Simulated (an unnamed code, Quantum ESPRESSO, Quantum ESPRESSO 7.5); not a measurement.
**Gate doping of 1T-HfO2, 2 layers, AB stacking**

Wanted: induced charge and band edges of 1T-HfO2, 2 layers, AB stacking beside a charged plate.

Program: Quantum ESPRESSO 7.5. Level of theory: plane-wave DFT, PBE, GBRV ultrasoft pseudopotentials (geometry by the unnamed code with PAW datasets; geometry under PBE-D3(BJ)). Results are calculated unless marked as measured.

## 1. Starting point

The cell holds 6 atoms: 4 O and 2 Hf. Its edges and angles: a = 3.240 Å, b = 3.240 Å, c = 30.337 Å, α = 90.0°, β = 90.0°, γ = 120.0°. It derives from HfO2. Vacuum lies along c.

This sheet is a model structure: its symmetry is held, and its stability is not tested here.

## 2. Geometry from the unnamed code

A relaxation in the unnamed code fixes the structure of this slab for the runs on it.

The input, input.yaml:

```yaml
crystal:
  lattice:
    - [3.24, 0.0, 0.0]
    - [-1.62, 2.8059223083, 0.0]
    - [0.0, 0.0, 30.3371817517]
  atoms:
    - { symbol: O, position: [0.6666666667, 0.3333333333, 0.3625913603] }
    - { symbol: Hf, position: [0.0, 0.0, 0.4041013281] }
    - { symbol: O, position: [0.3333333333, 0.6666666667, 0.445611296] }
    - { symbol: O, position: [0.0, 0.0, 0.554388704] }
    - { symbol: Hf, position: [0.3333333333, 0.6666666667, 0.5958986719] }
    - { symbol: O, position: [0.6666666667, 0.3333333333, 0.6374086397] }
kpoints:
  mp_grid: { grid: [12, 12, 1] }
hamiltonian:
  xc: pbe
  dispersion: d3bj
scf:
  occupations: { method: fermi_dirac, width: 0.05 }
  convergence: { dr2_threshold: 1.0e-08 }
efield:
  axis: 3
  dipole_correction: true
  ramp_position: 0.97
  ramp_width: 0.04
relax:
  f_tol: 0.01
  cell: { fix: [c, alpha, beta] }
output:
  write_potential: true
  write_density: true
  volumetric_format: npy
```

Run with:

```sh
dft run input.yaml --threads 4 --pin off --max-ram 8192MiB --backend cpu --events-out ev --progress --plain --runs-dir out
```

Numbers of over 12 decimals in the logs are rounded to 6 here.

The program printed:

```text
Warning: relax.cell: scf.convergence.dr2_threshold = 1e-8 eV is looser than the 6e-10 eV advised for a relaxation that steers and ends on the stress (1e-10 eV for each atom of the cell: 6). What an SCF threshold leaves in a stress goes as its square root, and in the free energy as the threshold itself, and one threshold admits the most on a small cell: [figures from the program's tests cut] Set scf.convergence.dr2_threshold to 6e-10 eV or tighter. The threshold is an SCF's pass mark: one that does not reach it within its budget of iterations ends unconverged, or closes short of it on a stop that the run arms, and scf.convergence.dr2_threshold's page says what that costs each kind of run
Engine: dft, aarch64-unknown-linux-gnu
Pseudopotentials: kind: paw
Pseudopotential: O, paw, valence charge 6, recommended cutoff 420 eV (normal), O.paw
Pseudopotential: Hf, paw, valence charge 26, recommended cutoff 420 eV (normal), Hf.paw
Functional definition: PBE
  parameter kappa = 0.804
  parameter beta = 0.066725
  exchange = pbe_x(kappa = kappa, mu = beta*pi^2/3)
  correlation = pbe_c(beta = beta)
Crystal: 6 atoms, lattice volume = 275.801 Å³
Basis set: ecut = 420 eV, 5477 PW (Γ), exchange–correlation on 48×48×432 points (8 copies of the dense FFT grid, shifted against one another)
Bands: 46, of which v1, the nominal top of the filled ones, is band 38 counted from 1 (37 counted from 0)
Symmetry: 6 space group operations
k-points: 19 of 144 (time reversal used)
Non-local potential: O, projectors of the file, l = 0: 2, l = 1: 2, l = 2: 1
Non-local potential: Hf, projectors of the file, l = 0: 3, l = 1: 2, l = 2: 2, l = 3: 3
PAW form: soft (Blöchl's): semilocal exchange-correlation on the pseudo side does not see the compensation charge
PAW one-centre angular grid: O, 110 points (default); XC on 64 Gauss nodes
PAW one-centre angular grid: Hf, 590 points (default); XC on 64 Gauss nodes
Initial density: superposition of atomic densities (neutral atoms: chi_scale 0, normalization atom), corrected by the library's trained network
Initial wavefunctions: pseudopotential atomic-orbital guess
Functional: x = pbe(κ = 0.804, μ = 0.219515), c = pbe(β = 0.066725)
SCF iter   1: F=—  HF=-33720.259978 eV  |F-HF|=—  |Δ(HF+E_count)|=         —  Δρ=2.26e-3  dr2=1.95e-2  ethr=1.77e-3  p=-0.000 e·Å  D=-3.65e-7 V/Å  ΔV_dip=0.00 eV  dr2_dipole=1.24e-8  V_vac-E_F(+/−)=7.07/7.07 eV  ⟨swp⟩=7.5  Hψ=3639  notcnv=0  defer=9
efield: sawtooth ramp at fractional position 0.9700 (set: `efield.ramp_position`, or a place that a band, a saddle search or an elastic batch's reference lends), width 0.0400; the density the first Hamiltonian is built on has a dipole p = -0.000 e·Å; the dipole correction subtracts the counter field D = -3.65e-7 V/Å, which shifts the + side's vacuum level by +0.00 eV against the − side's; the planar-averaged density in the ramp window peaks in size at 6.3e-7 e/Å³
preconditioner: auto → Resta (q_TF=auto, 2.201 Å⁻¹)  ε∞=2.2  [insulator: Δε(μ)=3.166 eV  Ē_g=17.059 eV  σ=0.050 eV  W_gap=1.00  n_scr=20 (ndim 8)  ℏωp=19.0 eV  f_vac=0.680  D(μ)=0.00/eV (n_scr^D=0)  ε∞_Penn≈2.2  vacuum switching on, ρ_ref=2.1e-2 e/Å³]
SCF iter   2: F=—  HF=-33720.263581 eV  |F-HF|=—  |Δ(HF+E_count)|=   3.60e-3  Δρ=2.31e-3  dr2=1.96e-2  ethr=2.56e-5  p=0.000 e·Å  D=3.51e-5 V/Å  ΔV_dip=-0.00 eV  dr2_dipole=1.14e-8  V_vac-E_F(+/−)=7.06/7.06 eV  ⟨swp⟩=2.0  Hψ=1842  notcnv=0  defer=50
SCF iter   3: F=—  HF=-33720.261346 eV  |F-HF|=—  |Δ(HF+E_count)|=   2.24e-3  Δρ=7.49e-4  dr2=2.11e-3  ethr=2.56e-5  p=0.000 e·Å  D=1.84e-5 V/Å  ΔV_dip=-0.00 eV  dr2_dipole=2.51e-10  V_vac-E_F(+/−)=7.12/7.12 eV  ⟨swp⟩=2.0  Hψ=1219  notcnv=0  defer=50
SCF iter   4: F=—  HF=-33720.261622 eV  |F-HF|=—  |Δ(HF+E_count)|=   2.76e-4  Δρ=4.98e-4  dr2=7.64e-4  ethr=2.77e-6  p=0.000 e·Å  D=6.06e-6 V/Å  ΔV_dip=-0.00 eV  dr2_dipole=1.58e-10  V_vac-E_F(+/−)=7.13/7.13 eV  ⟨swp⟩=3.0  Hψ=1359  notcnv=0  defer=50
SCF iter   5: F=—  HF=-33720.261690 eV  |F-HF|=—  |Δ(HF+E_count)|=   6.71e-5  Δρ=7.98e-5  dr2=1.32e-5  ethr=1.01e-6  p=0.000 e·Å  D=1.01e-7 V/Å  ΔV_dip=-0.00 eV  dr2_dipole=4.50e-11  V_vac-E_F(+/−)=7.15/7.15 eV  ⟨swp⟩=2.0  Hψ=1052  notcnv=0  defer=50
SCF iter   6: F=—  HF=-33720.261719 eV  |F-HF|=—  |Δ(HF+E_count)|=   2.98e-5  Δρ=3.23e-5  dr2=2.12e-6  ethr=1.74e-8  p=0.000 e·Å  D=3.49e-6 V/Å  ΔV_dip=-0.00 eV  dr2_dipole=1.02e-10  V_vac-E_F(+/−)=7.16/7.16 eV  ⟨swp⟩=2.4  Hψ=1718  notcnv=0  defer=50
SCF iter   7: F=—  HF=-33720.261717 eV  |F-HF|=—  |Δ(HF+E_count)|=   2.20e-6  Δρ=9.30e-6  dr2=1.67e-7  ethr=2.79e-9  p=0.000 e·Å  D=6.90e-7 V/Å  ΔV_dip=-0.00 eV  dr2_dipole=9.74e-11  V_vac-E_F(+/−)=7.16/7.16 eV  ⟨swp⟩=2.1  Hψ=1359  notcnv=0  defer=50
SCF iter   8: F=—  HF=-33720.261717 eV  |F-HF|=—  |Δ(HF+E_count)|=   2.69e-7  Δρ=2.86e-6  dr2=2.23e-8  ethr=2.20e-10  p=0.000 e·Å  D=5.56e-6 V/Å  ΔV_dip=-0.00 eV  dr2_dipole=1.51e-9  V_vac-E_F(+/−)=7.16/7.16 eV  ⟨swp⟩=2.1  Hψ=1493  notcnv=0  defer=50
SCF iter   9: F=—  HF=-33720.261717 eV  |F-HF|=—  |Δ(HF+E_count)|=   4.77e-8  Δρ=2.32e-6  dr2=2.14e-8  ethr=1.32e-11  p=-0.000 e·Å  D=-4.79e-6 V/Å  ΔV_dip=0.00 eV  dr2_dipole=2.77e-9  V_vac-E_F(+/−)=7.16/7.16 eV  ⟨swp⟩=10.2  Hψ=6772  notcnv=0
SCF iter  10: F=-33720.261717 eV  HF=-33720.261717 eV  |F-HF|=1.99e-9  |Δ(HF+E_count)|=  7.28e-11  Δρ=7.59e-7  dr2=1.22e-9  ethr=1.32e-11  p=0.000 e·Å  D=2.04e-6 V/Å  ΔV_dip=-0.00 eV  dr2_dipole=6.56e-11  V_vac-E_F(+/−)=7.16/7.16 eV  ⟨swp⟩=7.5  Hψ=5989  notcnv=0
SCF 1 converged in 10 iterations: F = -33720.261717 eV  dr2 = 1.22e-9
  greatest PAW one-centre occupation: 0.999 electrons in one spin orbital (limit 2), on the Hf atom at site 1 (counted from 0), in its partial waves of l = 0
relax step   1: F+E_penalty+E_count = -33720.26171740 eV  Δ(F+E_penalty+E_count) = +0.000e0 eV  max|allowed force component| = 4.064e0 eV/Å  Δτ_max = 0.0000 Å  P = -7.397 GPa  Ω = 275.801 Å³  fix = [c, alpha, beta]  reactions: c -12.123 GPa  (10 SCF iters, accepted)
Crystal: 6 atoms, lattice volume = 273.843 Å³
Basis set: ecut = 420 eV, 5453 PW (Γ), exchange–correlation on 48×48×432 points (8 copies of the dense FFT grid, shifted against one another)
Initial density: handed on by an earlier stage of this run
Initial wavefunctions: those handed on with the density
iter 1 solved again at ethr=1.30e-3 eV; its pass at ethr=3.10e-3 eV (dr2=9.90e-1 eV) is discarded
[...]
relax step   6: F+E_penalty+E_count = -33722.86971424 eV  Δ(F+E_penalty+E_count) = -4.016e-2 eV  max|allowed force component| = 8.516e-2 eV/Å  Δτ_max = 0.1959 Å  P = -0.176 GPa  Ω = 276.704 Å³  energy of the carried Pulay correction = -1.118e-3 eV  fix = [c, alpha, beta]  reactions: c -0.389 GPa  (10 SCF iters, accepted)
[...]
relax step   7: F+E_penalty+E_count = -33722.88418471 eV  Δ(F+E_penalty+E_count) = -1.447e-2 eV  max|allowed force component| = 1.288e-1 eV/Å  Δτ_max = 0.1949 Å  P = +0.130 GPa  Ω = 277.704 Å³  energy of the carried Pulay correction = -2.352e-3 eV  fix = [c, alpha, beta]  reactions: c -0.094 GPa  (10 SCF iters, accepted)
[...]
relax step   8: F+E_penalty+E_count = -33722.88338852 eV  Δ(F+E_penalty+E_count) = +7.962e-4 eV  max|allowed force component| = 2.607e-2 eV/Å  Δτ_max = 0.0237 Å  P = -0.101 GPa  Ω = 280.047 Å³  energy of the carried Pulay correction = -5.224e-3 eV  fix = [c, alpha, beta]  reactions: c -0.015 GPa  (8 SCF iters, accepted)
[...]
relax step   9: F+E_penalty+E_count = -33722.88463843 eV  Δ(F+E_penalty+E_count) = -1.250e-3 eV  max|allowed force component| = 8.438e-4 eV/Å  Δτ_max = 0.0051 Å  P = -0.006 GPa  Ω = 279.340 Å³  energy of the carried Pulay correction = -4.360e-3 eV  fix = [c, alpha, beta]  reactions: c -0.013 GPa  (7 SCF iters, accepted)
Initial wavefunctions: pseudopotential atomic-orbital guess (no wavefunctions were taken with the density)
iter 1 solved again at ethr=5.08e-7 eV; its pass at ethr=3.10e-3 eV (dr2=3.86e-4 eV) is discarded
SCF iter   1: F=—  HF=-33722.888888 eV  |F-HF|=—  |Δ(HF+E_count)|=         —  Δρ=7.73e-5  dr2=1.85e-6  ethr=5.08e-7  p=0.000 e·Å  D=1.29e-6 V/Å  ΔV_dip=-0.00 eV  dr2_dipole=2.69e-13  V_vac-E_F(+/−)=5.44/5.44 eV  ⟨swp⟩=4.0  Hψ=6457  notcnv=0
efield: sawtooth ramp at fractional position 0.9700 (set: `efield.ramp_position`, or a place that a band, a saddle search or an elastic batch's reference lends), width 0.0400; the density the first Hamiltonian is built on has a dipole p = 0.000 e·Å; the dipole correction subtracts the counter field D = 1.29e-6 V/Å, which shifts the + side's vacuum level by -0.00 eV against the − side's; the planar-averaged density in the ramp window peaks in size at 1.1e-6 e/Å³
preconditioner: auto → Resta (q_TF=auto, 2.196 Å⁻¹)  ε∞=2.1  [insulator: Δε(μ)=4.485 eV  Ē_g=17.720 eV  σ=0.050 eV  W_gap=1.00  n_scr=20 (ndim 8)  ℏωp=18.9 eV  f_vac=0.719  D(μ)=0.00/eV (n_scr^D=0)  ε∞_Penn≈2.1  vacuum switching on, ρ_ref=2.3e-2 e/Å³]
SCF iter   2: F=—  HF=-33722.889247 eV  |F-HF|=—  |Δ(HF+E_count)|=   3.59e-4  Δρ=3.82e-5  dr2=8.05e-7  ethr=2.44e-9  p=0.000 e·Å  D=1.39e-6 V/Å  ΔV_dip=-0.00 eV  dr2_dipole=7.27e-13  V_vac-E_F(+/−)=5.44/5.44 eV  ⟨swp⟩=2.9  Hψ=1807  notcnv=0
SCF iter   3: F=—  HF=-33722.889397 eV  |F-HF|=—  |Δ(HF+E_count)|=   1.50e-4  Δρ=1.87e-5  dr2=1.50e-7  ethr=1.06e-9  p=0.000 e·Å  D=1.12e-6 V/Å  ΔV_dip=-0.00 eV  dr2_dipole=1.71e-13  V_vac-E_F(+/−)=5.44/5.44 eV  ⟨swp⟩=2.2  Hψ=1517  notcnv=0
SCF iter   4: F=-33722.889470 eV  HF=-33722.889469 eV  |F-HF|=9.93e-7  |Δ(HF+E_count)|=   7.19e-5  Δρ=2.36e-6  dr2=8.23e-9  ethr=1.32e-11  p=0.000 e·Å  D=1.17e-6 V/Å  ΔV_dip=-0.00 eV  dr2_dipole=9.82e-15  V_vac-E_F(+/−)=5.44/5.44 eV  ⟨swp⟩=14.4  Hψ=8107  notcnv=0
SCF 10 converged in 4 iterations: F = -33722.889470 eV  dr2 = 8.23e-9
relax step  10: F+E_penalty+E_count = -33722.88947040 eV  Δ(F+E_penalty+E_count) = -4.832e-3 eV  max|allowed force component| = 1.135e-3 eV/Å  Δτ_max = 0.0000 Å  P = +0.028 GPa  Ω = 279.340 Å³  fix = [c, alpha, beta]  reactions: c +0.004 GPa  stress off target by 3.99e-2 GPa on what of the cell is left free  SCF on the basis re-selected at this cell (its energy is not comparable with the rows above)  (4 SCF iters)
basis re-selected at this cell: Δ(F+E_penalty+E_count) = -4.832e-3 eV, ΔP = +0.034 GPa vs the last step (what re-selecting the basis moved, of the pressure what is left beyond the Pulay correction that the steps carried, after the strain that the cell walked since its last selection, with what the two solves' SCF thresholds leave and, on support functions, any second-order correction that the steps lacked; it is no m [...]
WARN: The output density's exchange-correlation potential varies sharply where the density is thin. Do not read a vacuum level from v_tot or v_xc, or from such a field of the output density. On a cell that repeats whose density bears no net charge and no dipole along the vacuum's axis use v_es (v_loc + v_h of the components); under efield.dipole_correction with no amplitude use v_es + v_field, which holds any externa [...]
SCF converged after 4 iterations
Free energy (F): -33722.889470 eV
Harris-Foulkes:  -33722.889469 eV  (|F-HF|=9.93e-7)
Internal energy: -33722.889470 eV  (E = F + TS)
E sigma→0 (E₀):  -33722.889470 eV
Fermi energy:    -0.080555 eV
Dipole field:    D = 0.000001 V/Å  (p = 0.000002 e·Å, saw-weighted, corrected)
Work function:   Φ+ = 5.4432 eV   Φ− = 5.4432 eV
Levels:          The Fermi level and band energies are counted from a zero that moves with the ramp; work functions are not
--- Per-component energies (eV) ---
  E_band       = -1229.853409
  E_kinetic    = 1540.977949
  E_local      = -176685.841022  (includes V_loc(G=0)·N_el)
  E_nonlocal   = -2294.104353
  E_hartree    = 87204.930814
  E_xc         = -894.457605
  E_vxc        = -907.917074  (∫ρ·V_xc dr)
  E_paw        = -14486.484229  (= ΣΔE_a)
  E_vpaw       = 2707.155180  (= ΣTr[D̂ρ^β])
  E_aug_tail   = 0.009888  (compensation charges beyond the density's cutoff)
  E_efield     = 0.000000  (sawtooth field / dipole correction)
  E_vefield    = -0.000030  (∫n·V_field dr)
  E_ewald      = 71892.990925
  E_disp       = -0.911838  (pairwise vdW)
  E_smearing   = -0.000000  (= −TS)
  E_closure    = -0.000000  (closes the sum)
  Σ components = -33722.889470   (vs F -33722.889470, Δ=0.00e0)
--- Forces (eV/Å), atoms counted from 1 ---
  atom   1  O      0.00000000    -0.00000000    -0.00113475
  atom   2  Hf    -0.00000000     0.00000000    -0.00094116
  atom   3  O      0.00000000     0.00000000     0.00079851
  atom   4  O      0.00000000    -0.00000000    -0.00080217
  atom   5  Hf    -0.00000000    -0.00000000     0.00094480
  atom   6  O      0.00000000     0.00000000     0.00113551
  max |Σ_I F_I| component: 7.34e-7 eV/Å
--- Stress (GPa, compression-positive) ---
        0.039856       0.000000       0.000000
        0.000000       0.039856      -0.000000
        0.000000      -0.000000       0.003893
  P = ⅓ Tr σ = 0.0279 GPa (0.279 kbar)
--- Band table (eV; the first three rows and the last of 19) ---
  k-point 0: bands = [... 34 lower, -2.7917, -2.6692, -2.6692, -2.5440, 2.5871, 2.5871, 2.6551, 2.6551, ... 4 higher]
  k-point 1: bands = [... 34 lower, -2.9364, -2.9040, -2.7598, -2.4467, 2.6021, 2.6419, 2.7443, 2.8229, ... 4 higher]
  k-point 2: bands = [... 34 lower, -3.1633, -2.9844, -2.9608, -2.3830, 2.5377, 2.6432, 3.1519, 3.2417, ... 4 higher]
  k-point 18: bands = [... 34 lower, -3.5781, -3.4948, -2.9696, -2.9696, 2.6016, 2.6016, 3.7751, 3.8891, ... 4 higher]
--- Relaxed structure (9 steps of the walk, 9 accepted, 1 SCFs on fresh bases) ---
  F+E_penalty+E_count = -33722.88947040 eV   max|allowed force component| = 1.135e-3 eV/Å   (the final SCF, on the basis selected at the relaxed cell)
  cell:  # Å, volume = 279.3404 Å³
    - [3.260723, 7.669188274076416e-19, 0]
    - [-1.630362, 2.823869, 0]
    - [0, 0, 30.3371817517]
  atoms:
    - { symbol: O, position: [0.666667, 0.333333, 0.400899] }
    - { symbol: Hf, position: [-9.932175000051741e-18, 0, 0.432765] }
    - { symbol: O, position: [0.333333, 0.666667, 0.463923] }
    - { symbol: O, position: [6.3450890939888605e-18, 0, 0.536077] }
    - { symbol: Hf, position: [0.333333, 0.666667, 0.567235] }
    - { symbol: O, position: [0.666667, 0.333333, 0.599101] }
```

The job ended after 56 s (4 threads of Arm Neoverse V2, shared host; peak memory 0.69 GiB; 3.6 min of CPU time).

Relaxation path:

```
step  energy less that of the first step (eV)  largest force component (eV/Å)  pressure (GPa)  volume (Å³)
   1                                   0.0000                          4.0643           -7.40       275.80
   2                                  -2.2258                          1.4525           -2.44       273.84
   3                                  -2.4715                          0.3898            1.14       272.89
   4                                  -2.5237                          0.0497           -0.27       277.02
   5                                  -2.5678                          0.0769           -0.27       276.56
   6                                  -2.6080                          0.0852           -0.18       276.70
   7                                  -2.6225                          0.1288            0.13       277.70
   8                                  -2.6217                          0.0261           -0.10       280.05
   9                                  -2.6229                          0.0008           -0.01       279.34
 10*                                  -2.6278                          0.0011            0.03       279.34
```

Relaxation steps marked * repeat the geometry before them on a plane-wave basis chosen anew for their cell, so energy and pressure can jump there.

Forces are held to the 6 operations that the run works with; a distortion that breaks them can't arise in this run.

```
cell as run  before  after  change
      a (Å)   3.240  3.261  +0.6 %
      b (Å)   3.240  3.261  +0.6 %
```

The atoms that moved most (Å, along periodic axes as changes of fractional coordinates times the final cell, across vacuum about the mean position):

```
atom     dx     dy      dz  length
  O1  0.000  0.000   1.162   1.162
  O6  0.000  0.000  -1.162   1.162
 Hf5  0.000  0.000  -0.870   0.870
 Hf2  0.000  0.000   0.870   0.870
  O3  0.000  0.000   0.556   0.556
  O4  0.000  0.000  -0.556   0.556
```

The relaxed structure:

```xyz
6
Lattice="3.2607 0.0000 0.0000 -1.6304 2.8239 0.0000 0.0000 0.0000 30.3372" Properties=species:S:1:pos:R:3
O     1.6304    0.9413   12.1621
Hf    0.0000    0.0000   13.1289
O     0.0000    1.8826   14.0741
O     0.0000    0.0000   16.2631
Hf    0.0000    1.8826   17.2083
O     1.6304    0.9413   18.1750
```

This step gave:

```
free energy                                                      : -33722.8895 eV
Fermi energy                                                     : -0.08055 eV
gap by band count                                                : 4.485 eV
symmetry operations                                              : 6
dipole along the normal                                          : 1.99e-6 e·Å
vacuum level at the upper face over a Fermi level inside the gap : 5.443 eV
vacuum level at the lower face over a Fermi level inside the gap : 5.443 eV
```

[end of part 1 of 8]

[Logs are printed without paths, hosts, clocks, repeated set-up lines and the standing remarks that a program may print on its own settings, such as how far it seeks lower states.]

[Hosts, paths, dates, database ids (printed as entryN), source tags and the programs' standing remarks are cut or masked in the printed files.]

[Maps of the electrostatic potential energy from the unnamed code leave out the sawtooth potential of an applied field or a dipole correction, so their vacuum need not be flat; planar profiles and work functions include it.]
